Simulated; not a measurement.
# F on Fe(100): change of the work function, part 2 of 5

How does F on the top site change the work function of Fe(100) as the layer fills?

Plane-wave DFT, PBE, built-in PAW (the session's first sound run).

So far, work function, upper face (eV): step 2 (the clean slab) 3.86.

**3. The covered slab, k-mesh 5×5×1, coverage 0.25 ML**

System of this step: Fe20F (F/Fe(100)). The cell holds 21 atoms: 20 Fe and 1 F. Its edges and angles: a = 5.740 Å, b = 5.740 Å, c = 25.526 Å, α = 90.0°, β = 90.0°, γ = 90.0°. Vacuum lies along c.

The clean slab as it ended is repeated in the plane and the adsorbate is set on one face; the cell's size fixes the coverage, and the k-mesh shrinks with it to keep the sampling density about even. Adsorbate and upper layers relax, since the dipole depends on the height.

Contents of input.yaml:

```yaml
crystal:
  lattice:
    - [5.74, 0.0, 0.0]
    - [0.0, 5.74, 0.0]
    - [0.0, 0.0, 25.5255247391]
  atoms:
    - { symbol: Fe, position: [0.0, 0.0, 0.3525882462], spin: 2.97 }
    - { symbol: Fe, position: [0.25, 0.25, 0.4088064832], spin: 2.38 }
    - { symbol: Fe, position: [0.0, 0.0, 0.4643528464], spin: 2.5 }
    - { symbol: Fe, position: [0.25, 0.25, 0.520717165], spin: 2.31 }
    - { symbol: Fe, position: [0.0, 0.0, 0.5733682221], spin: 2.92 }
    - { symbol: Fe, position: [0.0, 0.5, 0.3525882462], spin: 2.97 }
    - { symbol: Fe, position: [0.25, 0.75, 0.4088064832], spin: 2.38 }
    - { symbol: Fe, position: [0.0, 0.5, 0.4643528464], spin: 2.5 }
    - { symbol: Fe, position: [0.25, 0.75, 0.520717165], spin: 2.31 }
    - { symbol: Fe, position: [0.0, 0.5, 0.5733682221], spin: 2.92 }
    - { symbol: Fe, position: [0.5, 0.0, 0.3525882462], spin: 2.97 }
    - { symbol: Fe, position: [0.75, 0.25, 0.4088064832], spin: 2.38 }
    - { symbol: Fe, position: [0.5, 0.0, 0.4643528464], spin: 2.5 }
    - { symbol: Fe, position: [0.75, 0.25, 0.520717165], spin: 2.31 }
    - { symbol: Fe, position: [0.5, 0.0, 0.5733682221], spin: 2.92 }
    - { symbol: Fe, position: [0.5, 0.5, 0.3525882462], spin: 2.97 }
    - { symbol: Fe, position: [0.75, 0.75, 0.4088064832], spin: 2.38 }
    - { symbol: Fe, position: [0.5, 0.5, 0.4643528464], spin: 2.5 }
    - { symbol: Fe, position: [0.75, 0.75, 0.520717165], spin: 2.31 }
    - { symbol: Fe, position: [0.5, 0.5, 0.5733682221], spin: 2.92 }
    - { symbol: F, position: [0.0, 0.0, 0.6474117538] }
magnetization:
  spin_polarized: true
kpoints:
  mp_grid: { grid: [5, 5, 1] }
hamiltonian:
  xc: pbe
scf:
  occupations: { method: fermi_dirac, width: 0.1 }
  convergence: { dr2_threshold: 1.0e-08 }
efield:
  axis: 3
  dipole_correction: true
  ramp_position: 0.97
  ramp_width: 0.06
relax:
  f_tol: 0.02
  max_steps: 60
  constraints: [{ sites: [0, 1, 5, 6, 10, 11, 15, 16] }]
output:
  bader: true
  dos: { projected: true, e_range: [-8, 4] }
  write_potential: true
  write_density: true
  volumetric_format: npy
  elf: true
```

Command:

```console
$ dft run input.yaml --threads 4 --pin off --max-ram 12288MiB --backend cpu --events-out ev --progress --plain --runs-dir out
```

Numbers of over 12 decimals in the logs are rounded to 6 here.

The log of the run:

```text
[...]
Crystal: 21 atoms, lattice volume = 841.005 Å³
Basis set: ecut = 420 eV, 16513 PW (Γ), exchange–correlation on 80×80×360 points (8 copies of the dense FFT grid, shifted against one another)
Bands: 228, of which v1, the nominal top of the filled ones, is band 164 counted from 1 (163 counted from 0)
Symmetry: 8 space group operations
k-points: 6 of 25
[...]
Starting moments: Σ|m| = 52.32 μB on 20 of 21 sites
[...]
SCF iter   1: F=—  HF=-90406.924036 eV  |F-HF|=—  |Δ(HF+E_count)|=         —  Δρ=4.16e-2 (↑1.68e-2 ↓4.16e-2)  dr2=5.20e1  dr2_m=3.24e0  M=51.795 μB ∫|m|=52.351 μB  β_m=1.00  ethr=3.10e-3  p=-0.000 e·Å  D=-1.61e-6 V/Å  ΔV_dip=0.00 eV  dr2_dipole=1.69e0  V_vac-E_F(+/−)=7.40/7.40 eV  ⟨swp⟩=9.5  Hψ=14278  notcnv=0  defer=143
[...]
SCF iter  16: F=-90408.582801 eV  HF=-90408.582801 eV  |F-HF|=1.46e-10  |Δ(HF+E_count)|=   9.04e-9  Δρ=1.37e-7 (↑8.08e-8 ↓1.37e-7)  dr2=4.50e-10  dr2_m=3.24e-11  M=53.064 μB ∫|m|=55.305 μB  ethr=1.00e-12  p=-0.316 e·Å  D=-6.79e-2 V/Å  ΔV_dip=1.73 eV  dr2_dipole=1.04e-10  V_vac-E_F(+/−)=5.59/3.86 eV  ⟨swp⟩=16.7  Hψ=20523  notcnv=0
SCF 1 converged in 16 iterations: F = -90408.582801 eV  dr2 = 4.50e-10
[...]
relax step   1: F+E_penalty+E_count = -90408.58280083 eV  Δ(F+E_penalty+E_count) = +0.000e0 eV  max|allowed force component| = 1.924e0 eV/Å  Δτ_max = 0.0000 Å  (16 SCF iters, accepted)
[...]
SCF iter  12: F=-90408.657544 eV  HF=-90408.657544 eV  |F-HF|=2.68e-9  |Δ(HF+E_count)|=   6.45e-9  Δρ=5.44e-7 (↑1.64e-7 ↓5.44e-7)  dr2=3.47e-9  dr2_m=5.97e-10  M=53.116 μB ∫|m|=55.375 μB  ethr=1.00e-12  p=-0.305 e·Å  D=-6.57e-2 V/Å  ΔV_dip=1.68 eV  dr2_dipole=3.24e-11  V_vac-E_F(+/−)=5.54/3.86 eV  ⟨swp⟩=11.0  Hψ=17609  notcnv=0
SCF 2 converged in 12 iterations: F = -90408.657544 eV  dr2 = 3.47e-9
[...]
relax step   2: F+E_penalty+E_count = -90408.65754428 eV  Δ(F+E_penalty+E_count) = -7.474e-2 eV  max|allowed force component| = 1.259e0 eV/Å  Δτ_max = 0.0589 Å  (12 SCF iters, accepted)
SCF iter   1: F=—  HF=-90408.685984 eV  |F-HF|=—  |Δ(HF+E_count)|=         —  Δρ=2.85e-3 (↑2.34e-3 ↓2.85e-3)  dr2=5.20e-2  dr2_m=3.98e-2  M=53.138 μB ∫|m|=55.426 μB  β_m=1.00  ethr=1.53e-4  p=-0.305 e·Å  D=-6.57e-2 V/Å  ΔV_dip=1.68 eV  dr2_dipole=9.48e-3  V_vac-E_F(+/−)=5.53/3.85 eV  ⟨swp⟩=5.4  Hψ=8206  notcnv=0  defer=275
[...]
SCF iter  13: F=-90408.707713 eV  HF=-90408.707713 eV  |F-HF|=4.06e-9  |Δ(HF+E_count)|=   1.04e-8  Δρ=4.02e-7 (↑3.14e-7 ↓4.02e-7)  dr2=4.53e-9  dr2_m=2.40e-10  M=53.132 μB ∫|m|=55.416 μB  ethr=1.52e-12  p=-0.290 e·Å  D=-6.25e-2 V/Å  ΔV_dip=1.60 eV  dr2_dipole=2.74e-10  V_vac-E_F(+/−)=5.46/3.86 eV  ⟨swp⟩=11.8  Hψ=17554  notcnv=0
SCF 3 converged in 13 iterations: F = -90408.707713 eV  dr2 = 4.53e-9
relax step   3: F+E_penalty+E_count = -90408.70771332 eV  Δ(F+E_penalty+E_count) = -5.017e-2 eV  max|allowed force component| = 2.350e-1 eV/Å  Δτ_max = 0.1189 Å  (13 SCF iters, accepted)
[...]
relax step   4: F+E_penalty+E_count = -90408.70183266 eV  Δ(F+E_penalty+E_count) = +5.881e-3 eV  max|allowed force component| = 1.487e-1 eV/Å  Δτ_max = 0.0313 Å  (12 SCF iters, rejected (line search))
SCF iter   1: F=—  HF=-90408.707767 eV  |F-HF|=—  |Δ(HF+E_count)|=         —  Δρ=1.12e-3 (↑1.03e-3 ↓1.12e-3)  dr2=9.87e-3  dr2_m=6.93e-3  M=53.176 μB ∫|m|=55.468 μB  β_m=1.00  ethr=3.05e-5  p=-0.292 e·Å  D=-6.29e-2 V/Å  ΔV_dip=1.61 eV  dr2_dipole=5.04e-4  V_vac-E_F(+/−)=5.46/3.86 eV  ⟨swp⟩=3.1  Hψ=5871  notcnv=0  defer=290
[...]
SCF iter  12: F=-90408.709558 eV  HF=-90408.709558 eV  |F-HF|=2.34e-9  |Δ(HF+E_count)|=   1.16e-9  Δρ=6.43e-7 (↑3.20e-7 ↓6.43e-7)  dr2=6.39e-9  dr2_m=8.18e-10  M=53.161 μB ∫|m|=55.449 μB  ethr=2.58e-12  p=-0.297 e·Å  D=-6.38e-2 V/Å  ΔV_dip=1.63 eV  dr2_dipole=1.67e-10  V_vac-E_F(+/−)=5.49/3.86 eV  ⟨swp⟩=10.8  Hψ=18364  notcnv=0
SCF 5 converged in 12 iterations: F = -90408.709558 eV  dr2 = 6.39e-9
relax step   5: F+E_penalty+E_count = -90408.70955820 eV  Δ(F+E_penalty+E_count) = -1.845e-3 eV  max|allowed force component| = 2.112e-3 eV/Å  Δτ_max = 0.0109 Å  (12 SCF iters, accepted)
NSCF: frozen V_eff on 6 k-points
[...]
SCF converged after 12 iterations
Magnetization: 53.1613 μB (190.0806 up, 136.9194 down)
Absolute magnetization: 55.4504 μB (∫|ρ↑−ρ↓|, with the PAW one-centre terms)
[...]
Per-site moments (μB) at R_I (Å): [(2.967951, 1.025266), (2.393728, 1.021965), (2.426514, 1.018619), (2.343859, 1.001924), (2.714091, 0.741164), (2.975371, 1.025266), (2.393728, 1.021965), (2.471009, 1.022157), (2.343859, 1.001924), (2.956793, 1.005332), (2.975371, 1.025266), (2.393728, 1.021965), (2.471009, 1.022157), (2.343859, 1.001924), (2.956793, 1.005332), (2.966340, 1.025266), (2.393728, 1.021965), (2.500620, 1.021965), (2.343859, 1.001924), (2.939893, 1.001924), (0.145285, 0.741164)]
Free energy (F): -90408.709558 eV
[...]
Internal energy: -90408.006891 eV  (E = F + TS)
E sigma→0 (E₀):  -90408.358225 eV
Entropy (-TS):   -0.702667 eV (-33.460 meV/atom)
Fermi energy:    1.863003 eV
Dipole field:    D = -0.063850 V/Å  (p = -0.296753 e·Å, saw-weighted, corrected)
Work function:   Φ+ = 5.4918 eV   Φ− = 3.8620 eV
[...]
--- Forces (eV/Å), atoms counted from 1 ---
  atom   1  Fe    -0.00000000     0.00000000     0.44265928
  atom   2  Fe    -0.01356949    -0.01356949    -0.44566206
  atom   3  Fe     0.00000000     0.00000000     0.00210573
  atom   4  Fe     0.00074083     0.00074083    -0.00146147
  atom   5  Fe    -0.00000000     0.00000000    -0.00087043
  atom   6  Fe     0.00000000     0.00000000     0.44971982
  atom   7  Fe    -0.01356949     0.01356949    -0.44566206
  atom   8  Fe     0.00000000     0.00000000     0.00017884
  atom   9  Fe     0.00074083    -0.00074083    -0.00146147
  atom  10  Fe    -0.00000000     0.00000000     0.00141877
  atom  11  Fe     0.00000000     0.00000000     0.44971982
  atom  12  Fe     0.01356949    -0.01356949    -0.44566206
  atom  13  Fe    -0.00000000     0.00000000     0.00017884
  atom  14  Fe    -0.00074083     0.00074083    -0.00146147
  atom  15  Fe     0.00000000     0.00000000     0.00141877
  atom  16  Fe    -0.00000000     0.00000000     0.43874526
  atom  17  Fe     0.01356949     0.01356949    -0.44566206
  atom  18  Fe     0.00000000     0.00000000    -0.00079823
  atom  19  Fe    -0.00074083    -0.00074083    -0.00146147
  atom  20  Fe     0.00000000     0.00000000     0.00193323
  atom  21  F      0.00000000     0.00000000     0.00211236
  max |Σ_I F_I| component: 2.79e-5 eV/Å
--- Band table (eV; the first three rows and the last of 12) ---
  k-point 0 ↑: bands = [... 160 lower, 0.4998, 0.5959, 0.5959, 0.6040, 0.6060, 0.7809, 0.7942, 0.8452, ... 60 higher]
  k-point 1 ↑: bands = [... 160 lower, 0.5396, 0.5670, 0.5868, 0.5979, 0.6924, 0.7359, 0.7449, 0.7450, ... 60 higher]
  k-point 2 ↑: bands = [... 160 lower, 0.4739, 0.5049, 0.5152, 0.5232, 0.5807, 0.6179, 0.6810, 0.6863, ... 60 higher]
  k-point 5 ↓: bands = [... 160 lower, 3.2550, 3.2628, 3.3136, 3.3238, 3.3427, 3.3863, 3.4007, 3.4294, ... 60 higher]
--- Relaxed structure (5 steps of the walk, 4 accepted, 0 SCFs on fresh bases) ---
  F+E_penalty+E_count = -90408.70955820 eV   max|allowed force component| = 2.112e-3 eV/Å
  atoms:
    - { symbol: Fe, position: [0.0, 0.0, 0.352588] }
    - { symbol: Fe, position: [0.25, 0.25, 0.408806] }
    - { symbol: Fe, position: [0, 0.0, 0.464784] }
    - { symbol: Fe, position: [0.248668, 0.248668, 0.520508] }
    - { symbol: Fe, position: [0, 0.0, 0.580266] }
    - { symbol: Fe, position: [0.0, 0.5, 0.352588] }
    - { symbol: Fe, position: [0.25, 0.750000, 0.408806] }
    - { symbol: Fe, position: [0, 0.5, 0.464512] }
    - { symbol: Fe, position: [0.248668, 0.751332, 0.520508] }
    - { symbol: Fe, position: [0, 0.5, 0.573377] }
    - { symbol: Fe, position: [0.5, 0.0, 0.352588] }
    - { symbol: Fe, position: [0.750000, 0.25, 0.408806] }
    - { symbol: Fe, position: [0.5, 0.0, 0.464512] }
    - { symbol: Fe, position: [0.751332, 0.248668, 0.520508] }
    - { symbol: Fe, position: [0.5, 0.0, 0.573377] }
    - { symbol: Fe, position: [0.5, 0.5, 0.352588] }
    - { symbol: Fe, position: [0.750000, 0.750000, 0.408806] }
    - { symbol: Fe, position: [0.5, 0.5, 0.464480] }
    - { symbol: Fe, position: [0.751332, 0.751332, 0.520508] }
    - { symbol: Fe, position: [0.5, 0.5, 0.572143] }
    - { symbol: F, position: [0, 0.0, 0.650657] }
--- Bader charges: 21 sites ---
  site symbol  charge [e]  shift [e]    m [muB]
     0     Fe      0.0551     0.0001     3.1075
     1     Fe     -0.0666     0.0000     2.3355
     2     Fe      0.0074     0.0001     2.3862
     3     Fe     -0.0723     0.0000     2.2915
     4     Fe      0.4892     0.0020     3.0659
     5     Fe      0.0561     0.0001     3.1136
     6     Fe     -0.0666     0.0000     2.3355
     7     Fe      0.0261     0.0001     2.4284
     8     Fe     -0.0723     0.0000     2.2915
     9     Fe      0.1635     0.0001     3.0837
    10     Fe      0.0561     0.0001     3.1136
    11     Fe     -0.0666     0.0000     2.3355
    12     Fe      0.0261     0.0001     2.4284
    13     Fe     -0.0723     0.0000     2.2915
    14     Fe      0.1635     0.0001     3.0837
    15     Fe      0.0544     0.0001     3.1013
    16     Fe     -0.0666     0.0000     2.3355
    17     Fe      0.0335     0.0001     2.4580
    18     Fe     -0.0723     0.0000     2.2915
    19     Fe      0.0956     0.0001     3.1079
    20      F     -0.6710     0.0020     0.1753
  estimated error of the sums over rays = 6.8e-4 e
```

Wall time 12 min (4 threads of Arm Neoverse V2, shared host); peak memory 4.9 GiB.

Relaxation path:

```csv
step,energy less that of the first step (eV),largest force component (eV/Å)
1,0.0000,1.9245
2,-0.0747,1.2594
3,-0.1249,0.2350
4,-0.1190,0.1487
5,-0.1268,0.0021
```

Relaxation step 4 was tried and not accepted.

Forces are held to the 8 operations that the run works with; a distortion that breaks them can't arise in this run.

The atoms that moved most (Å):

```csv
atom,dx,dy,dz,length
Fe5,0.000,0.000,0.176,0.176
F21,0.000,0.000,0.083,0.083
Fe20,0.000,0.000,-0.031,0.031
Fe19,0.008,0.008,-0.005,0.012
Fe14,0.008,-0.008,-0.005,0.012
Fe9,-0.008,0.008,-0.005,0.012
Fe4,-0.008,-0.008,-0.005,0.012
Fe3,0.000,0.000,0.011,0.011
```

Final coordinates:

```cif
data_structure
_symmetry_space_group_name_H-M 'P 1'
_symmetry_Int_Tables_number 1
_cell_length_a 5.7400
_cell_length_b 5.7400
_cell_length_c 25.5255
_cell_angle_alpha 90.000
_cell_angle_beta 90.000
_cell_angle_gamma 90.000
_cell_volume 841.00
loop_
_atom_site_label
_atom_site_type_symbol
_atom_site_fract_x
_atom_site_fract_y
_atom_site_fract_z
_atom_site_occupancy
Fe1 Fe 0.00000 0.00000 0.35259 1
Fe2 Fe 0.25000 0.25000 0.40881 1
Fe3 Fe 0.00000 0.00000 0.46478 1
Fe4 Fe 0.24867 0.24867 0.52051 1
Fe5 Fe 0.00000 0.00000 0.58027 1
Fe6 Fe 0.00000 0.50000 0.35259 1
Fe7 Fe 0.25000 0.75000 0.40881 1
Fe8 Fe 0.00000 0.50000 0.46451 1
Fe9 Fe 0.24867 0.75133 0.52051 1
Fe10 Fe 0.00000 0.50000 0.57338 1
Fe11 Fe 0.50000 0.00000 0.35259 1
Fe12 Fe 0.75000 0.25000 0.40881 1
Fe13 Fe 0.50000 0.00000 0.46451 1
Fe14 Fe 0.75133 0.24867 0.52051 1
Fe15 Fe 0.50000 0.00000 0.57338 1
Fe16 Fe 0.50000 0.50000 0.35259 1
Fe17 Fe 0.75000 0.75000 0.40881 1
Fe18 Fe 0.50000 0.50000 0.46448 1
Fe19 Fe 0.75133 0.75133 0.52051 1
Fe20 Fe 0.50000 0.50000 0.57214 1
F21 F 0.00000 0.00000 0.65066 1
```

Numbers from this step:

```
energy at zero smearing        : -90408.3582 eV
total moment                   : 53.16 μB
work function, upper face      : 5.492 eV
work function, lower face      : 3.862 eV
dipole along the normal        : -0.2968 e·Å
step between the vacuum levels : 1.630 eV
```

Running mean over 1.435 Å of the planar mean; the ramp of the sawtooth is left out. Electron's electrostatic potential energy less the Fermi level against z:

z (Å), electron's electrostatic potential energy less the Fermi level (eV) and a bar from the least value:
```
      3.0        3.9 ###########################
      3.5        3.9 ###########################
      4.0        3.9 ###########################
      4.5        3.9 ###########################
      5.0        3.9 ###########################
      5.5        3.8 ###########################
      6.0        3.8 ###########################
      6.5        3.7 ###########################
      7.0        3.4 ##########################
      7.5        2.4 ########################
      8.0       -0.9 ##################
      8.5       -5.9 ########
      9.0       -9.0 ##
      9.5       -9.6 #
     10.0       -9.6 #
     10.5       -9.6 #
     11.0       -9.6 #
     11.5       -9.6 #
     12.0       -9.6 #
     12.5       -9.6 #
     13.0       -9.6 #
     13.5       -9.9 
     14.0      -10.1 
     14.5       -9.6 #
     15.0       -7.3 #####
     15.5       -2.5 ###############
     16.0        1.4 ######################
     16.5        3.1 #########################
     17.0        4.0 ###########################
     17.5        4.9 #############################
     18.0        5.4 ##############################
     18.5        5.5 ##############################
     19.0        5.5 ##############################
     19.5        5.5 ##############################
     20.0        5.5 ##############################
     20.5        5.5 ##############################
     21.0        5.5 ##############################
     21.5        5.5 ##############################
     22.0        5.5 ##############################
     22.5        5.5 ##############################
```

The density of states has structure finer than the step of the table below, so its rows give means over 0.5 eV, whole bins alone (the curve runs from -8 to 1.98 eV). Peaks (eV: height): total -3.25: 54.5, -1.47: 64.6, -1.32: 82.6, -1.17: 91.1, -1.02: 80.9, 0.24: 58.3, 1.80: 66.3; up -3.61: 47.6, -3.25: 51.2, -1.35: 49.2, -1.26: 48.8, -1.17: 73.3, -1.02: 48.1, -0.96: 52.4; down -1.32: 48.2, -0.99: 39.0, 1.23: 34.2, 1.44: 51.7, 1.59: 33.1, 1.80: 51.5, 1.86: 51.4.

Density of states against energy, zero at the Fermi level; means over each step; values in states/eV a cell:

```csv
energy (eV),total,up,down
-7.5,1.19,0.676,0.512
-7.0,1.82,0.906,0.918
-6.5,1.22,0.758,0.457
-6.0,3.52,1.97,1.55
-5.5,5.37,3.67,1.70
-5.0,7.17,4.43,2.75
-4.5,19.3,16.5,2.75
-4.0,24.1,17.8,6.21
-3.5,25.8,20.5,5.31
-3.0,31.6,26.3,5.27
-2.5,38.8,25.6,13.2
-2.0,31.5,21.2,10.3
-1.5,43.7,27.4,16.3
-1.0,55.0,34.0,21.0
-0.5,31.2,15.7,15.5
0.0,21.4,8.35,13.0
0.5,19.1,3.41,15.7
1.0,24.0,4.03,20.0
1.5,29.6,2.34,27.3
```

Projected DOS per atom over height of the atomic layer and energy from the Fermi level. Layers: Fe4 Fe4 Fe4 Fe4 Fe4 F from below.

Values in states/eV, 22 rows by 6 columns, each cell a mean:
```
1.27 1.91 2.08 1.91 1.44 0.10
1.74 1.56 1.26 1.46 1.66 0.12
1.32 0.70 0.72 0.64 1.32 0.13
1.79 0.46 0.71 0.41 1.51 0.10
1.33 0.76 0.78 0.78 1.05 0.07
0.99 1.72 1.67 1.83 1.10 0.20
1.69 3.08 2.90 3.20 1.80 0.26
1.83 2.94 2.48 2.90 1.82 0.19
2.04 1.37 1.23 1.12 1.81 0.37
2.23 1.28 1.46 1.29 2.17 0.36
2.51 1.20 1.35 1.21 2.03 0.26
1.68 1.33 1.85 1.44 1.63 0.31
1.36 1.16 0.81 1.06 1.15 0.82
1.03 0.97 1.00 0.94 1.12 3.50
0.42 0.65 0.82 0.65 0.73 3.00
0.17 0.28 0.28 0.31 0.28 1.49
0.12 0.20 0.16 0.20 0.23 1.22
0.12 0.21 0.17 0.21 0.14 0.30
0.05 0.11 0.10 0.11 0.06 0.04
0.03 0.10 0.14 0.11 0.03 0.01
0.03 0.09 0.12 0.09 0.03 0.01
0.01 0.04 0.05 0.04 0.01 0.00
```
Columns: height of the atomic layer (Å) from 9 to 16.6 (not evenly spaced); rows upwards: energy from the Fermi level (eV) from -7.96 to 1.95.

Projected DOS per atom, spin up over height of the atomic layer and energy from the Fermi level. Layers: Fe4 Fe4 Fe4 Fe4 Fe4 F from below.

Ten even steps from '0' (0.00 states/eV) to '9' (2.56 states/eV), each cell a mean:
```
000000
000000
000000
000000
012100
133410
287830
375630
633251
623261
833360
545450
431330
333331
122229
000001
000004
000001
000000
000000
000000
000000
```
Columns: height of the atomic layer (Å) from 9 to 16.6 (not evenly spaced); rows upwards: energy from the Fermi level (eV) from -7.96 to 1.95.

Projected DOS per atom, spin down over height of the atomic layer and energy from the Fermi level. Layers: Fe4 Fe4 Fe4 Fe4 Fe4 F from below.

Values in states/eV, 22 rows by 6 columns, each cell a mean:
```
1.16 1.76 1.95 1.76 1.32 0.08
1.67 1.44 1.19 1.36 1.58 0.10
1.20 0.52 0.59 0.46 1.19 0.10
1.68 0.23 0.55 0.20 1.40 0.06
1.18 0.40 0.25 0.35 0.87 0.02
0.69 0.75 0.76 0.77 0.66 0.03
0.98 1.02 1.08 1.00 0.93 0.05
0.90 1.08 1.13 1.13 0.87 0.04
0.36 0.56 0.34 0.55 0.36 0.03
0.53 0.73 0.64 0.76 0.58 0.05
0.30 0.39 0.43 0.39 0.28 0.03
0.18 0.29 0.36 0.30 0.16 0.07
0.17 0.20 0.32 0.22 0.17 0.64
0.07 0.09 0.09 0.10 0.15 3.18
0.08 0.13 0.11 0.13 0.08 0.44
0.05 0.09 0.07 0.08 0.10 1.20
0.05 0.09 0.07 0.09 0.06 0.17
0.06 0.11 0.08 0.11 0.06 0.04
0.01 0.03 0.04 0.03 0.01 0.00
0.02 0.06 0.08 0.06 0.02 0.00
0.01 0.04 0.05 0.04 0.01 0.00
0.00 0.01 0.01 0.01 0.00 0.00
```
Columns: height of the atomic layer (Å) from 9 to 16.6 (not evenly spaced); rows upwards: energy from the Fermi level (eV) from -7.96 to 1.95.

Site moment by atom:

```csv
atom,site moment (μB)
Fe1,2.97
Fe2,2.39
Fe3,2.43
Fe4,2.34
Fe5,2.71
Fe6,2.98
Fe7,2.39
Fe8,2.47
Fe9,2.34
Fe10,2.96
Fe11,2.98
Fe12,2.39
Fe13,2.47
Fe14,2.34
Fe15,2.96
Fe16,2.97
Fe17,2.39
Fe18,2.50
Fe19,2.34
Fe20,2.94
F21,0.15
```

Spin density in the ca plane at fractional y = 0.000, with atoms of Fe and F within 0.2 Å of it.

Ten even steps from '0' (0.0 e/Å³) to '9' (6.1 e/Å³), each cell a mean:
```
00146200001441000014620000000000000000000000
00001000000000000000100000000000000000000000
00000000000000000000000000000000000000000000
00000000000000000000000000000000000000000000
00000000000000000000000000000000000000000000
00001000000010000001000000000000000000000000
00146200001441000026410000000000000000000000
00169300001672000039610000000000000000000000
00023100000220000013200000000000000000000000
00000000000000000000000000000000000000000000
00000000000000000000000000000000000000000000
00000000000000000000000000000000000000000000
00000000000000000000000000000000000000000000
00022100000220000002210000000000000000000000
00169300001672000017930000000000000000000000
```
Columns run along c (16.0 Å, from fractional 0.30 to 0.93 of the cell), rows up along a (5.7 Å). Atoms in or near the plane, at fractional coordinates: Fe at (0.35, 0.00), Fe at (0.46, 0.00), Fe at (0.58, 0.00), Fe at (0.35, 0.50), Fe at (0.46, 0.50), Fe at (0.57, 0.50), F at (0.65, 0.00).

(Part 2 of 5 ends here.)

[Logs are printed without paths, hosts, clocks, repeated set-up lines and the standing remarks that a program may print on its own settings, such as how far it seeks lower states.]

[Hosts, paths, dates, database ids (printed as entryN), source tags and the programs' standing remarks are cut or masked in the printed files.]

[Maps of the electrostatic potential energy from the program leave out the sawtooth potential of an applied field or a dipole correction, so their vacuum need not be flat; planar profiles and work functions include it.]
